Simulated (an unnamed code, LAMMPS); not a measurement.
# A ladder of settings on liquid ethylene carbonate at 313 K (110 atoms), part 3 of 4

One fixed geometry of liquid ethylene carbonate at 313 K (110 atoms) is solved on a ladder of settings. A setting counts as converged where the r.m.s. difference of forces stays under 1 % of the r.m.s. force.

unnamed code; Kohn-Sham DFT, PBE+D4, PAW (set soft_2), plane waves.

The cell: 33 O, 33 C and 44 H. The network of contacts between molecules at the start is that of the classical potential that made the cell. The density was typed from a rule of thumb and may lie off the real one at this temperature. Only the Γ point is sampled in the main run, in a cell whose shortest periodic width is 11 Å.

So far. Step 9 (K-mesh 2×2×2): Forces differ from the reference by 1.8 meV/Å r.m.s., 0.17 % of their size, well within a tolerance of 1 %; the energy by +0.12 meV/atom and the gap by -0.032 eV. It took 3.6 min and 10 cycles; the reference's time can't be set against it, since the two runs asked for unlike analyses. Step 10 (Functional PBEsol+D4): Forces differ from the reference by 163 meV/Å r.m.s., 15 % of their size; the pressure by -1.0 GPa.

### 11. Functional PBE0+D4

PBE0 mixes in a quarter of exact exchange at all ranges. Besides, the parameters of the dispersion term change with the functional.

This step: Kohn-Sham DFT, PBE0+D4, PAW (set soft_2), plane waves (unnamed code).

Input file input.yaml:

```yaml
crystal:
  lattice:
    - [10.67847, 0.0, 0.0]
    - [0.0, 10.67847, 0.0]
    - [0.0, 0.0, 10.67847]
  atoms:
    [... the 110 atom lines of step 3 ...]
kpoints:
  mp_grid: { grid: [1, 1, 1] }
hamiltonian:
  xc: pbe0
  dispersion: d4
scf:
  occupations: { method: fixed }
output:
  forces: true
  stress: true
  populations: true
  dos:
    method: { smearing: { sigma: 0.08 } }
    de: 0.1
    projected: { site_lists: { C: [C], H: [H], O: [O] } }
  eigenvalues: true
```

Started as:

```bash
$ dft run input.yaml --threads 4 --pin off --max-ram 8192MiB --backend cpu --events-out ev --progress --plain --runs-dir out
```

Numbers of over 12 decimals in the logs are rounded to 6 here.

Log:

```text
Warning: output.stress: scf.convergence.dr2_threshold = 1e-7 eV (the SCF's general default) is looser than the 1.6e-9 eV advised for a printed stress (1e-10 eV for each atom of the cell: 110, of which 16 are counted). What an SCF threshold leaves in a stress goes as its square root, and in the free energy as the threshold itself, and one threshold admits the most on a small cell: [...]
Warning: output.stress: scf.exx.energy_threshold = 1e-6 eV is looser than the 1.6e-7 eV advised for a stress under a hybrid functional (1e-8 eV for each atom of the cell: 110, of which 16 are counted). Every SCF of the exchange loop can meet its threshold on dr2 while the loop round them stops early: [...]
[...]
davidson cushion auto → on  (no smearing: the cushion is to keep the highest requested band from converging to the state above it; pin scf.eigensolver.cushion to override)
Crystal: 110 atoms, lattice volume = 1217.663 Å³
Basis set: ecut = 420 eV, 23847 PW (Γ), exchange–correlation on 144×144×144 points (8 copies of the dense FFT grid, shifted against one another)
Bands: 297, of which v1, the nominal top of the filled ones, is band 187 counted from 1 (186 counted from 0)
Symmetry: 1 space group operations
[...]
k-points: 1
[...]
SCF iter   1: F=—  HF=-27688.819180 eV  |F-HF|=—  |Δ(HF+E_count)|=         —  Δρ=6.36e-3  dr2=4.59e-1  ethr=1.77e-3  ⟨swp⟩=9.0  Hψ=1594  notcnv=0
[...]
iter 5 solved again at ethr=9.65e-8 eV; its pass at ethr=1.04e-6 eV (dr2=3.61e-4 eV) is discarded
SCF iter   5: F=-27688.768796 eV  HF=-27688.768759 eV  |F-HF|=3.75e-5  |Δ(HF+E_count)|=   1.07e-3  Δρ=2.41e-4  dr2=3.60e-4  ethr=9.65e-8  ⟨swp⟩=3.0  Hψ=1456  notcnv=0
SCF 1 stopped early in 5 iterations: F = -27688.768796 eV  dr2 = 3.60e-4
[...]
Exchange kernel: α = 0.2500, full range, Wigner–Seitz truncation, v(0) = 3908.0574 eV·Å³, q-mesh 1×1×1, nearest image of the exchange supercell L = 10.68 Å, pair-density grid 54×54×54, without the augmentation charges, whose exchange is taken in its separable form (sized by the pseudopotential files, 72×72×72 at the most)
Frozen-core exchange: fock
SCF iter   1: F=—  HF=-27688.172496 eV  |F-HF|=—  |Δ(HF+E_count)|=         —  Δρ=8.16e-3  dr2=6.22e-1  ethr=9.61e-7  ⟨swp⟩=11.0  Hψ=1815  notcnv=0
[...]
SCF iter   6: F=—  HF=-27688.133618 eV  |F-HF|=—  |Δ(HF+E_count)|=   9.06e-4  Δρ=2.24e-4  dr2=5.48e-4  ethr=6.93e-7  ⟨swp⟩=4.0  Hψ=853  notcnv=0
SCF iter   7: F=-27688.133462 eV  HF=-27688.133466 eV  |F-HF|=4.47e-6  |Δ(HF+E_count)|=   1.52e-4  Δρ=4.19e-5  dr2=2.62e-5  ethr=1.42e-7  ⟨swp⟩=3.0  Hψ=731  notcnv=0
SCF 2 stopped early in 7 iterations: F = -27688.133462 eV  dr2 = 2.62e-5
  Residual-converged pass: ⟨swp⟩=4.0  Hψ=853  notcnv=0  max |occ|·‖R‖ = 4.5e-6 eV (tolerance 6.7e-6 eV)  dr2=2.64e-5  dr2_onsite=5.62e-7  max |Δocc| = 0.0e0
[...]
hybrid outer 1: dexx = +1.911e-1 eV, tail = 2.03e-4 eV
[...]
Frozen-core exchange: fock
SCF iter   1: F=—  HF=-27688.132201 eV  |F-HF|=—  |Δ(HF+E_count)|=         —  Δρ=5.95e-5  dr2=3.00e-5  ethr=2.72e-7  ⟨swp⟩=7.0  Hψ=797  notcnv=0
[...]
SCF iter   5: F=—  HF=-27688.132199 eV  |F-HF|=—  |Δ(HF+E_count)|=   1.63e-7  Δρ=2.07e-6  dr2=2.01e-8  ethr=8.43e-12  ⟨swp⟩=11.0  Hψ=1179  notcnv=0
SCF iter   6: F=-27688.132199 eV  HF=-27688.132199 eV  |F-HF|=4.33e-10  |Δ(HF+E_count)|=   5.49e-9  Δρ=3.88e-7  dr2=2.53e-9  ethr=5.04e-12  ⟨swp⟩=3.0  Hψ=683  notcnv=0
SCF 3 converged in 6 iterations: F = -27688.132199 eV  dr2 = 2.53e-9
[...]
hybrid outer 2: dexx = +7.048e-6 eV, tail = 4.19e-8 eV, Δε = 1.26e-3 eV (about 1.91e-5 eV left of the loop's levels), ΔF = 1.63e-2 eV/Å (tail 1.15e-3)
[...]
Frozen-core exchange: fock
SCF iter   1: F=—  HF=-27688.132200 eV  |F-HF|=—  |Δ(HF+E_count)|=         —  Δρ=1.19e-6  dr2=5.43e-9  ethr=5.60e-11  ⟨swp⟩=12.0  Hψ=883  notcnv=0
[...]
SCF iter   2: F=-27688.132200 eV  HF=-27688.132200 eV  |F-HF|=2.84e-10  |Δ(HF+E_count)|=   1.65e-9  Δρ=2.82e-7  dr2=7.41e-10  ethr=2.21e-12 (applied; sched 1.34e-12)  ⟨swp⟩=4.0  Hψ=664  notcnv=0
SCF 4 converged in 2 iterations: F = -27688.132200 eV  dr2 = 7.41e-10
[...]
hybrid SCF converged: 3 outer / 15 inner (+5 warm-up), last move |dexx| = 1.80e-9 eV, tail = 1.56e-9 eV
Stability not checked: this state was not tested for a lower state beside it, because the functional holds exact exchange (a hybrid, or Hartree-Fock), whose exchange loop this test does not read (fock_operator; see scf.lower_state_search)
Free energy (F): -27688.132200 eV
Frozen-core exchange: fock
[...]
Internal energy: -27688.132200 eV  (E = F + TS)
E sigma→0 (E₀):  -27688.132200 eV
Fermi energy:    -2.599151 eV
[...]
Σ components = -27688.132200   (vs F -27688.132200, Δ=0.00e0)
--- Forces (eV/Å), atoms counted from 1 ---
  atom   1  O     -0.56019161    -0.49924402    -0.77766704
  atom   2  C      2.76624624     1.84514947    -0.17011265
  atom   3  O     -1.63915727    -0.71999793    -0.06519244
  atom   4  C      0.97703637     1.16148131     0.99146235
[...]
atom 110  H      0.60226412     0.08192867     0.04216900
  max |Σ_I F_I| component: 7.31e-5 eV/Å
--- Stress (GPa, compression-positive) ---
        0.506959      -0.315040       0.273299
       -0.315040      -0.799411       0.320539
        0.273296       0.320538       0.113388
  P = ⅓ Tr σ = -0.0597 GPa (-0.597 kbar)
--- Band table (eV) ---
[...]
--- Löwdin populations: 110 sites ---
  site symbol       q [e]
     0      O      6.4614
     1      C      3.2185
     2      O      6.2866
[...]
109      H      0.7851
  spilling = 0.013958 (of n_electrons = 374.000000)
```

Elapsed: 7.4 min, on 4 threads of Arm Neoverse N1, shared host; peak memory 2.9 GiB.

The program notes that the exchange threshold is loose for the stress and the SCF threshold is loose for the stress.

Forces differ from the reference by 369 meV/Å r.m.s., 35 % of their size; the pressure by -3.6 GPa and the gap by +2.6 eV. It took 7.4 min and 20 cycles; the reference's time can't be set against it, since the two runs asked for unlike analyses.

### 12. RPW86 exchange with PBE correlation+rVV10

The model changes to rPW86 exchange with PBE correlation+rVV10: the semilocal functional is swapped along with the treatment of dispersion, so the differences belong to both.

This step: Kohn-Sham DFT, rPW86 exchange with PBE correlation+rVV10, PAW (set soft_2), plane waves (unnamed code).

input.yaml, as its differences from that of step 11:

```diff
@@ -10,4 +10,4 @@
 hamiltonian:
-  xc: pbe0
-  dispersion: d4
+  xc: { exchange: rpw86, correlation: pbe }
+  dispersion: rvv10
 scf:
```

Log:

```text
[...]
Crystal: 110 atoms, lattice volume = 1217.663 Å³
Basis set: ecut = 420 eV, 23847 PW (Γ), exchange–correlation on 160×160×160 points (8 copies of the dense FFT grid, shifted against one another)
Bands: 297, of which v1, the nominal top of the filled ones, is band 187 counted from 1 (186 counted from 0)
Symmetry: 1 space group operations
[...]
k-points: 1
[... 4 lines on functional and potentials left out ...]
rVV10 density: all electrons in the spheres
[...]
SCF iter   1: F=—  HF=-27951.653989 eV  |F-HF|=—  |Δ(HF+E_count)|=         —  Δρ=9.65e-3  dr2=8.24e-1  ethr=1.77e-3  ⟨swp⟩=5.0  Hψ=1016  notcnv=0  defer=108
[...]
SCF iter  10: F=—  HF=-27951.424259 eV  |F-HF|=—  |Δ(HF+E_count)|=   6.32e-7  Δρ=3.76e-6  dr2=1.72e-7  ethr=1.70e-10  ⟨swp⟩=3.0  Hψ=382  notcnv=0  defer=106
SCF iter  11: F=-27951.424260 eV  HF=-27951.424260 eV  |F-HF|=5.03e-8  |Δ(HF+E_count)|=   1.48e-7  Δρ=1.04e-6  dr2=1.41e-8  ethr=2.67e-11  ⟨swp⟩=15.0  Hψ=1976  notcnv=0
SCF 1 converged in 11 iterations: F = -27951.424260 eV  dr2 = 1.41e-8
[...]
SCF converged after 11 iterations
Free energy (F): -27951.424260 eV
[...]
Internal energy: -27951.424260 eV  (E = F + TS)
E sigma→0 (E₀):  -27951.424260 eV
Fermi energy:    -1.011243 eV
[...]
Σ components = -27951.424260   (vs F -27951.424260, Δ=0.00e0)
--- Forces (eV/Å), atoms counted from 1 ---
  atom   1  O      0.46128348    -0.39792324    -2.10038253
  atom   2  C      2.57475874     1.58615363    -0.08969904
  atom   3  O     -2.50912714    -1.16504819    -0.79000861
  atom   4  C      0.47060721     1.20829695     1.43375885
[...]
atom 110  H      0.67616955     0.29324882     0.20382899
  max |Σ_I F_I| component: 2.10e-4 eV/Å
--- Stress (GPa, compression-positive) ---
        4.343474      -0.338547      -0.345962
       -0.338545       2.442562      -0.434744
       -0.345969      -0.434745       6.542277
  P = ⅓ Tr σ = 4.4428 GPa (44.428 kbar)
--- Band table (eV) ---
[...]
--- Löwdin populations: 110 sites ---
  site symbol       q [e]
     0      O      6.4340
     1      C      3.2685
     2      O      6.2630
[...]
109      H      0.7939
  spilling = 0.013558 (of n_electrons = 374.000000)
```

The job ended after 42 s (4 threads; peak memory 1.6 GiB).

Keys that differ from the reference: hamiltonian.dispersion = "rvv10", hamiltonian.xc removed, hamiltonian.xc.correlation = "pbe" and hamiltonian.xc.exchange = "rpw86".

Forces differ from the reference by 159 meV/Å r.m.s., 15 % of their size; the pressure by +0.86 GPa and the gap by -0.14 eV. It took 42 s and 11 cycles; the reference's time can't be set against it, since the two runs asked for unlike analyses.

### 13. Other settings

Changed here: crystal.symmetry.detect = false, scf.lower_state_search = "standard" and scf.occupations.method = "tetrahedron_uncorrected".

This step: Kohn-Sham DFT, PBE+D4, PAW (set soft_2), plane waves (unnamed code).

Input file input.yaml:

```yaml
crystal:
  lattice:
    - [10.67847, 0.0, 0.0]
    - [0.0, 10.67847, 0.0]
    - [0.0, 0.0, 10.67847]
  atoms:
    [... the 110 atom lines of step 3 ...]
  symmetry: { detect: false }
kpoints:
  mp_grid: { grid: [1, 1, 1] }
hamiltonian:
  xc: pbe
  dispersion: d4
scf:
  occupations: { method: tetrahedron_uncorrected }
  lower_state_search: standard
output:
  forces: true
  stress: true
  populations: true
  dos:
    method: { smearing: { sigma: 0.1 } }
    de: 0.1
    projected: { site_lists: { C: [C], H: [H], O: [O] } }
  eigenvalues: true
```

Log:

```text
Warning: scf.occupations.method: one k-point leaves the tetrahedra no width, so the bands are filled by fermi_dirac at 0.0002 eV. In a gap the Fermi level, from which typed energy windows count, stands in the middle, and a product that sums over its own mesh keeps the tetrahedra and counts from the valence top. [...]
[...]
Crystal: 110 atoms, lattice volume = 1217.663 Å³
Basis set: ecut = 420 eV, 23847 PW (Γ), exchange–correlation on 144×144×144 points (8 copies of the dense FFT grid, shifted against one another)
Bands: 297, of which v1, the nominal top of the filled ones, is band 187 counted from 1 (186 counted from 0)
Symmetry: 1 space group operations
k-points: 1
[...]
SCF iter   1: F=—  HF=-27689.262471 eV  |F-HF|=—  |Δ(HF+E_count)|=         —  Δρ=6.37e-3  dr2=4.50e-1  ethr=1.77e-3  ⟨swp⟩=6.0  Hψ=1184  notcnv=0  defer=100
[...]
SCF iter   9: F=—  HF=-27689.190803 eV  |F-HF|=—  |Δ(HF+E_count)|=   4.69e-7  Δρ=4.50e-6  dr2=2.22e-7  ethr=9.11e-10  ⟨swp⟩=3.0  Hψ=390  notcnv=0  defer=103
SCF iter  10: F=-27689.190803 eV  HF=-27689.190803 eV  |F-HF|=2.72e-8  |Δ(HF+E_count)|=   3.96e-8  Δρ=2.32e-6  dr2=5.67e-8  ethr=2.67e-11  ⟨swp⟩=14.0  Hψ=1836  notcnv=0
SCF 1 converged in 10 iterations: F = -27689.190803 eV  dr2 = 5.67e-8
[...]
SCF converged after 10 iterations
Free energy (F): -27689.190803 eV
[...]
Internal energy: -27689.190803 eV  (E = F + TS)
E sigma→0 (E₀):  -27689.190803 eV
Fermi energy:    1.737470 eV
[...]
Σ components = -27689.190803   (vs F -27689.190803, Δ=0.00e0)
--- Forces (eV/Å), atoms counted from 1 ---
  atom   1  O      0.22212912    -0.40904586    -1.76814729
  atom   2  C      2.53806680     1.63663501    -0.00404508
  atom   3  O     -2.34235562    -1.03176997    -0.52042423
  atom   4  C      0.79049173     1.14867814     1.16737985
[...]
atom 110  H      0.66640930     0.28608424     0.20916827
  max |Σ_I F_I| component: 2.05e-4 eV/Å
--- Stress (GPa, compression-positive) ---
        3.688185      -0.294131      -0.134235
       -0.294131       2.063182      -0.175675
       -0.134237      -0.175675       5.005843
  P = ⅓ Tr σ = 3.5857 GPa (35.857 kbar)
--- Band table (eV) ---
[...]
--- Löwdin populations: 110 sites ---
  site symbol       q [e]
     0      O      6.4330
     1      C      3.2738
     2      O      6.2600
[...]
109      H      0.7875
  spilling = 0.013584 (of n_electrons = 374.000000)
```

Wall time 28 s (4 threads); peak memory 1.3 GiB; 1.8 min of CPU time.

Notices of the run: tetrahedra set aside.

The program set the tetrahedra aside and kept another filling, so they aren't tested. Forces differ from the reference by 0.001 meV/Å r.m.s., 1.0e-4 % of their size.

Runs without a result: support functions high (refused); support functions high (refused).

### 14. The ladder side by side

Each row is set against the plane-wave reference (Kohn-Sham DFT, PBE+D4, PAW (set soft_2), plane waves; r.m.s. force component 1.05 eV/Å). Energies are set beside the reference only for runs with its functional, potentials and electron count. The program adds a Pulay correction for the finite basis to its stress, so pressure follows the cutoff otherwise than in a code without one. Times are for 4 threads of Arm Neoverse N1, shared host. The reference's time includes ELF and grids, which some other runs skip.

```tsv
run	Δ force, r.m.s. (meV/Å)	share of r.m.s. force (%)	Δ energy (meV/atom)	Δ pressure (GPa)	Δ gap (eV)	cycles	time	host memory (GiB)
reference	-	-	-	-	-	10	29 s	1.3
functional r2SCAN+D4 (500 eV)	211	20.1	-	-2.23	0.578	11	77 s	3.0
cutoff 500 eV	4.28	0.407	-3.26	-0.0149	1.0e-4	10	33 s	1.6
cutoff 250 eV	334	31.9	750	2.22	-0.0036	11	17 s	0.79
k-mesh 2×2×2	1.81	0.172	0.123	-8.0e-4	-0.0322	10	3.6 min	6.6
functional PBEsol+D4	163	15.5	-	-1.04	-0.0049	10	28 s	1.3
functional PBE0+D4	369	35.1	-	-3.65	2.65	20	7.4 min	2.9
rPW86 exchange with PBE correlation+rVV10	159	15.1	-	0.857	-0.139	11	42 s	1.6
crystal.symmetry.detect = false, scf.lower_state_search = "standard" and scf.occupations.method = "tetrahedron_uncorrected"	0.001	1.0e-4	-	0	0	10	28 s	1.3
```

(Part 3 of 4 ends here.)

[Logs are printed without paths, hosts, clocks, repeated set-up lines and the standing remarks that a program may print on its own settings, such as how far it seeks lower states.]

[Hosts, paths, dates, database ids (printed as entryN), source tags and the programs' standing remarks are cut or masked in the printed files.]
